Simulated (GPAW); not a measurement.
# 1T-HfS2 monolayer: work function by functional and basis, part 2 of 2

Aim: the work function of both faces of 1T-HfS2 monolayer, and its spread over functionals and bases. Where a layer proves gapped, the work function hangs on where the smearing puts the Fermi level, and the band edges take its place.

GPAW 26.7.0; GPAW, PAW setups; layer in a repeated cell with vacuum, relaxation of atoms and in-plane cell (the session's first sound run).

So far, upper work function (eV): step 3 (the slab's potential, PBE, GPAW) 5.79; step 4 (self-consistent run: xc = "vdW-DF2", GPAW, PAW setups, GPAW) 6.11; step 5 (self-consistent run: xc = "RPBE") 5.70; step 6 (OptPBE vdW: xc = "optPBE-vdW", GPAW, PAW setups, GPAW) 5.98; step 7 (self-consistent run: xc = "LDA") 6.02.

**8. Self-consistent run: xc = "revPBE"**

Level of this step: GPAW, PAW setups; slab in vacuum (GPAW).

The same geometry under revPBE, to see how far the functional moves the levels against the vacuum.

run.py

```python
import json
import numpy as np
from ase import Atoms
from gpaw import GPAW, PW

slab = Atoms(
    ['S', 'Hf', 'S'],
    positions=[
        [1.82652, 1.05454, 9.00000],
        [-0.00000, 0.00000, 10.44824],
        [0.00000, 2.10908, 11.89649]],
    cell=[[3.65304, 0.0, 0.0], [-1.82652, 3.16362, 0.0], [0.0, 0.0, 20.8965]],
    pbc=[True, True, False])

slab.calc = GPAW(mode=PW(400), xc='revPBE', kpts={'size': (9, 9, 1), 'gamma': True},
                 occupations={'name': 'fermi-dirac', 'width': 0.05}, nbands='160%',
                 convergence={'density': 1e-05}, maxiter=200,
                 poissonsolver={'dipolelayer': 'xy'},
                 symmetry={'tolerance': 1e-3}, txt='slab.txt')
result = {}
energy = slab.get_potential_energy()
fermi = slab.calc.get_fermi_level()
v = slab.calc.get_electrostatic_potential().mean((0, 1)) - fermi
n = slab.calc.get_pseudo_density().mean((0, 1))
L = slab.cell[2, 2]
z = np.arange(len(v)) * L / len(v)
low, high = slab.positions[:, 2].min(), slab.positions[:, 2].max()
below, above = np.interp([low - 6.8, high + 6.8], z, v)
slopes = [np.interp(x, z, np.gradient(v, z)) for x in (low - 6.8, high + 6.8)]
eps = np.array([[slab.calc.get_eigenvalues(k, s) for k in range(len(slab.calc.get_ibz_k_points()))]
                for s in range(slab.calc.get_number_of_spins())]) - fermi
top, bottom = eps[eps < 0].max(), eps[eps > 0].min()
dipole = slab.get_dipole_moment()[2]
print(f'energy {energy:.4f} eV, Fermi level {fermi:.4f} eV, dipole {dipole:.5f} e A')
print(f'potential 6.8 A off the faces, from the Fermi level: lower {below:.4f} eV, upper {above:.4f} eV')
print(f'slope of the potential there: lower {slopes[0]:.5f}, upper {slopes[1]:.5f} eV/A')
print(f'nearest levels on the mesh: {top:.4f} and {bottom:.4f} eV')
print('magnetic moment', round(slab.get_magnetic_moment(), 3))
result.update(energy=energy, fermi=fermi, dipole=dipole, below=below, above=above, slopes=slopes, edges=[top, bottom],
              z=z.tolist(), v=v.tolist(), n=n.tolist(), positions=slab.positions.tolist(),
              forces=slab.get_forces(apply_constraint=False).tolist(), moments=slab.get_magnetic_moments().tolist())
json.dump(result, open('result.json', 'w'))
```

Command:

```
> OMP_NUM_THREADS=1 OPENBLAS_NUM_THREADS=1 python run.py
```

Output:

```text
energy -19.6012 eV, Fermi level -2.4775 eV, dipole -0.00022 e A
potential 6.8 A off the faces, from the Fermi level: lower 5.6928 eV, upper 5.6950 eV
slope of the potential there: lower 0.00002, upper -0.00002 eV/A
nearest levels on the mesh: -0.6642 and 0.7210 eV
magnetic moment 0.0
```

Run time: 23 s. Hardware: 1 thread of Arm Neoverse V2, shared host; peak memory 0.2 GiB.

Numbers from this step:

```
levels nearest the Fermi level on the mesh : -0.6642, 0.7210 eV from the Fermi level
upper work function                        : 5.695 eV
lower work function                        : 5.693 eV
upper ionisation energy                    : 6.359 eV
```

The electrostatic potential energy of an electron (without an applied field's), less the Fermi level, planar mean by z:

```csv
z (Å),"electrostatic potential energy of an electron (without an applied field's), less the Fermi level, planar mean (eV)"
0.0,5.69
0.5,5.69
1.0,5.69
1.5,5.69
2.0,5.69
2.5,5.69
3.0,5.69
3.5,5.69
4.0,5.69
4.5,5.69
5.0,5.69
5.5,5.69
6.0,5.69
6.5,5.68
7.0,5.62
7.5,5.35
8.0,4.02
8.5,-2.04
9.0,-13.5
9.5,-6.86
10.0,-10.8
10.5,-17.1
11.0,-8.86
11.5,-8.09
12.0,-12.3
12.5,-0.0476
13.0,4.49
13.5,5.45
14.0,5.64
14.5,5.68
15.0,5.69
15.5,5.69
16.0,5.69
16.5,5.70
17.0,5.70
17.5,5.70
18.0,5.70
18.5,5.69
19.0,5.69
19.5,5.69
20.0,5.69
20.5,5.69
```

The highest filled level lies 0.664 eV under the Fermi level, so the ionisation energy from the upper face is 5.695 + 0.664 = 6.359 eV, against 6.426 eV in the base run.

**9. Real-space grid: mode = "fd"**

A real-space grid is a second complete basis, so it checks the plane-wave result.

Changes to run.py since step 8:

```diff
@@ -3,3 +3,3 @@
 from ase import Atoms
-from gpaw import GPAW, PW
+from gpaw import GPAW
 
@@ -14,3 +14,3 @@
 
-slab.calc = GPAW(mode=PW(400), xc='revPBE', kpts={'size': (9, 9, 1), 'gamma': True},
+slab.calc = GPAW(mode='fd', h=0.18, xc='PBE', kpts={'size': (9, 9, 1), 'gamma': True},
                  occupations={'name': 'fermi-dirac', 'width': 0.05}, nbands='160%',
```

Output:

```text
energy -20.3261 eV, Fermi level -5.7845 eV, dipole -0.00014 e A
potential 6.8 A off the faces, from the Fermi level: lower 5.7834 eV, upper 5.7855 eV
slope of the potential there: lower -0.00000, upper 0.00000 eV/A
nearest levels on the mesh: -0.6390 and 0.6966 eV
magnetic moment 0.0
```

The job ended after 42 s (1 thread; peak memory 0.36 GiB).

This step gave:

| Quantity | Value |
| --- | --- |
| dipole along the normal | -1.36e-4 e·Å |
| levels nearest the Fermi level on the mesh | -0.6390, 0.6966 eV from the Fermi level |
| upper work function | 5.786 eV |
| lower work function | 5.783 eV |
| upper ionisation energy | 6.425 eV |

Table of electrostatic potential energy of an electron (without an applied field's), less the Fermi level, planar mean by z:

```
z (Å)  electrostatic potential energy of an electron (without an applied field's), less the Fermi level, planar mean (eV)
  0.0                                                                                                                5.78
  0.5                                                                                                                5.78
  1.0                                                                                                                5.78
  1.5                                                                                                                5.78
  2.0                                                                                                                5.78
  2.5                                                                                                                5.78
  3.0                                                                                                                5.78
  3.5                                                                                                                5.78
  4.0                                                                                                                5.78
  4.5                                                                                                                5.78
  5.0                                                                                                                5.78
  5.5                                                                                                                5.78
  6.0                                                                                                                5.78
  6.5                                                                                                                5.77
  7.0                                                                                                                5.71
  7.5                                                                                                                5.44
  8.0                                                                                                                4.09
  8.5                                                                                                               -1.96
  9.0                                                                                                               -13.6
  9.5                                                                                                               -6.81
 10.0                                                                                                               -10.7
 10.5                                                                                                               -17.1
 11.0                                                                                                               -8.75
 11.5                                                                                                               -8.02
 12.0                                                                                                               -12.3
 12.5                                                                                                              0.0326
 13.0                                                                                                                4.56
 13.5                                                                                                                5.54
 14.0                                                                                                                5.73
 14.5                                                                                                                5.78
 15.0                                                                                                                5.78
 15.5                                                                                                                5.79
 16.0                                                                                                                5.79
 16.5                                                                                                                5.79
 17.0                                                                                                                5.79
 17.5                                                                                                                5.79
 18.0                                                                                                                5.79
 18.5                                                                                                                5.79
 19.0                                                                                                                5.79
 19.5                                                                                                                5.79
 20.0                                                                                                                5.79
 20.5                                                                                                                5.79
```

The highest filled level lies 0.639 eV under the Fermi level, so the ionisation energy from the upper face is 5.786 + 0.639 = 6.425 eV, against 6.426 eV in the base run.

**10. Atomic orbitals: mode = "lcao"**

Atom-centred orbitals end a few angstrom from the surface, which tests how much the density's tail matters.

Changes to run.py since step 9:

```diff
@@ -14,4 +14,4 @@
 
-slab.calc = GPAW(mode='fd', h=0.18, xc='PBE', kpts={'size': (9, 9, 1), 'gamma': True},
-                 occupations={'name': 'fermi-dirac', 'width': 0.05}, nbands='160%',
+slab.calc = GPAW(mode='lcao', basis='dzp', h=0.18, xc='PBE', kpts={'size': (9, 9, 1), 'gamma': True},
+                 occupations={'name': 'fermi-dirac', 'width': 0.05}, nbands='120%',
                  convergence={'density': 1e-05}, maxiter=200,
```

Output:

```text
energy -19.5718 eV, Fermi level -5.8201 eV, dipole -0.00014 e A
potential 6.8 A off the faces, from the Fermi level: lower 5.8190 eV, upper 5.8211 eV
slope of the potential there: lower 0.00000, upper 0.00000 eV/A
nearest levels on the mesh: -0.6000 and 0.6578 eV
magnetic moment 0.0
```

It took 31 s on 1 thread; peak memory 0.25 GiB.

Numbers from this step:

| Item | Value |
| --- | --- |
| levels nearest the Fermi level on the mesh | -0.6000, 0.6578 eV from the Fermi level |
| upper work function | 5.821 eV |
| lower work function | 5.819 eV |
| upper ionisation energy | 6.421 eV |

The electrostatic potential energy of an electron (without an applied field's), less the Fermi level, planar mean by z:

```csv
z (Å),"electrostatic potential energy of an electron (without an applied field's), less the Fermi level, planar mean (eV)"
0.0,5.82
0.5,5.82
1.0,5.82
1.5,5.82
2.0,5.82
2.5,5.82
3.0,5.82
3.5,5.82
4.0,5.82
4.5,5.82
5.0,5.82
5.5,5.82
6.0,5.82
6.5,5.81
7.0,5.77
7.5,5.52
8.0,4.15
8.5,-1.95
9.0,-13.7
9.5,-6.94
10.0,-10.9
10.5,-17.3
11.0,-8.93
11.5,-8.13
12.0,-12.4
12.5,0.0587
13.0,4.63
13.5,5.61
14.0,5.79
14.5,5.82
15.0,5.82
15.5,5.82
16.0,5.82
16.5,5.82
17.0,5.82
17.5,5.82
18.0,5.82
18.5,5.82
19.0,5.82
19.5,5.82
20.0,5.82
20.5,5.82
```

The highest filled level lies 0.600 eV under the Fermi level, so the ionisation energy from the upper face is 5.821 + 0.600 = 6.421 eV, against 6.426 eV in the base run.

**11. Cost and result by level**

Times are for 1 thread of Arm Neoverse V2, shared host. The runs compared:

| no. | run | upper ionisation energy (eV) | time | memory (GiB) |
| --- | --- | --- | --- | --- |
| 1 | pw | 6.426 | 23 s | 0.2 |
| 2 | vdW DF2 | 6.805 | 31 s | 0.36 |
| 3 | RPBE | 6.369 | 23 s | 0.2 |
| 4 | optPBE vdW | 6.646 | 31 s | 0.36 |
| 5 | LDA | 6.577 | 21 s | 0.19 |
| 6 | revPBE | 6.359 | 23 s | 0.2 |
| 7 | fd | 6.425 | 42 s | 0.36 |
| 8 | lcao | 6.421 | 31 s | 0.25 |

**12. Side by side**

Results and costs are gathered.

This step: comparison of work functions, dipole and cost (GPAW 26.7.0).

Ladder, by row:

| step | code | work function, upper (eV) | work function, lower (eV) | dipole (e Å) | wall time (s) | peak memory (GiB) | threads |
| --- | --- | --- | --- | --- | --- | --- | --- |
| pw | GPAW | 5.786 | 5.784 | -2.19e-4 | 22.81 | 0.2 | 1 |
| vdW-DF2 | GPAW | 6.114 | 6.112 | -2.19e-4 | 31.41 | 0.36 | 1 |
| RPBE | GPAW | 5.696 | 5.694 | -2.19e-4 | 22.75 | 0.2 | 1 |
| optPBE-vdW | GPAW | 5.981 | 5.979 | -2.19e-4 | 31.3 | 0.36 | 1 |
| LDA | GPAW | 6.016 | 6.013 | -2.19e-4 | 21.49 | 0.19 | 1 |
| revPBE | GPAW | 5.695 | 5.693 | -2.19e-4 | 22.79 | 0.2 | 1 |
| fd | GPAW | 5.786 | 5.783 | -1.36e-4 | 42.43 | 0.36 | 1 |
| lcao | GPAW | 5.821 | 5.819 | -1.36e-4 | 31.1 | 0.25 | 1 |

**13. A changed run**

One more run, with changed settings.

This step: GPAW, PAW setups; slab in vacuum (GPAW 26.7.0).

Changes to run.py since step 10:

```diff
@@ -3,3 +3,4 @@
 from ase import Atoms
-from gpaw import GPAW
+from gpaw import GPAW, PW
+from gpaw.external import ConstantElectricField
 
@@ -14,6 +15,7 @@
 
-slab.calc = GPAW(mode='lcao', basis='dzp', h=0.18, xc='PBE', kpts={'size': (9, 9, 1), 'gamma': True},
-                 occupations={'name': 'fermi-dirac', 'width': 0.05}, nbands='120%',
-                 convergence={'density': 1e-05}, maxiter=200,
+slab.calc = GPAW(mode=PW(400), xc='PBE', kpts={'size': (9, 9, 1), 'gamma': True},
+                 occupations={'name': 'fermi-dirac', 'width': 0.05}, nbands='160%',
+                 convergence={'density': 1e-05}, maxiter=50,
                  poissonsolver={'dipolelayer': 'xy'},
+                 external=ConstantElectricField(3.0, [0, 0, 1]),
                  symmetry={'tolerance': 1e-3}, txt='slab.txt')
```

Output:

```text
energy -22.6605 eV, Fermi level -7.0281 eV, dipole 1.83102 e A
potential 6.8 A off the faces, from the Fermi level: lower 26.9292 eV, upper 0.0470 eV
slope of the potential there: lower -1.83622, upper 0.02880 eV/A
nearest levels on the mesh: -0.0542 and 0.2517 eV
magnetic moment 0.0
```

The job ended after 1.9 min (1 thread; peak memory 0.28 GiB).

The run finished. A setting was moved off its sound value on purpose, so it serves as a test and not as the result.

The fault put into the input: a field far too strong (field = 3.0).

The two runs compared:

```
                     quantity  this run  sound run  difference
dipole along the normal (e·Å)    1.8310  -2.190e-4        1.83
```

One result that differs is the dipole along the normal, 1.83 e·Å against -2.2e-4 e·Å.

**14. Outcome**

- work function, both faces (Fermi level placed in the gap by the smearing): 5.79 eV
- ionisation energy from the upper face (highest filled level on the mesh): 6.43 eV
- electron affinity from the upper face (lowest empty Kohn-Sham level on the mesh): 5.09 eV
- dipole along the normal: -2.2e-4 e Å

In words: With plane waves and PBE the ionisation energy from the upper face is 6.43 eV and the Kohn-Sham electron affinity 5.09 eV. The levels nearest the Fermi level on the mesh lie 1.34 eV apart, so the slab is gapped there: the smearing puts the Fermi level inside the gap, and from either face the ionisation energy is the work function plus 0.64 eV. Both are Kohn-Sham levels on the mesh, and semilocal gaps are too small, so the affinity tends to come out too large and the ionisation energy too small. Work functions of a gapped slab move with the place of the Fermi level in the gap; over the runs without a planted fault the highest filled level on the mesh lies 6.36 (revPBE) to 6.80 eV (vdW-DF2) under the upper vacuum level. With elements this heavy, spin-orbit coupling can move band edges by tenths of an eV. The small printed dipole stands for a step of 3.4 meV from the lower to the upper face, and the probes find 2.1 meV; values this small are near the numerical noise of both. The layer's cell and atoms come from the relaxation; spin-orbit coupling and temperature are left out.

[Logs are printed without paths, hosts, clocks, repeated set-up lines and the standing remarks that a program may print on its own settings, such as how far it seeks lower states.]

[Hosts, paths, dates, database ids (printed as entryN), source tags and the programs' standing remarks are cut or masked in the printed files.]
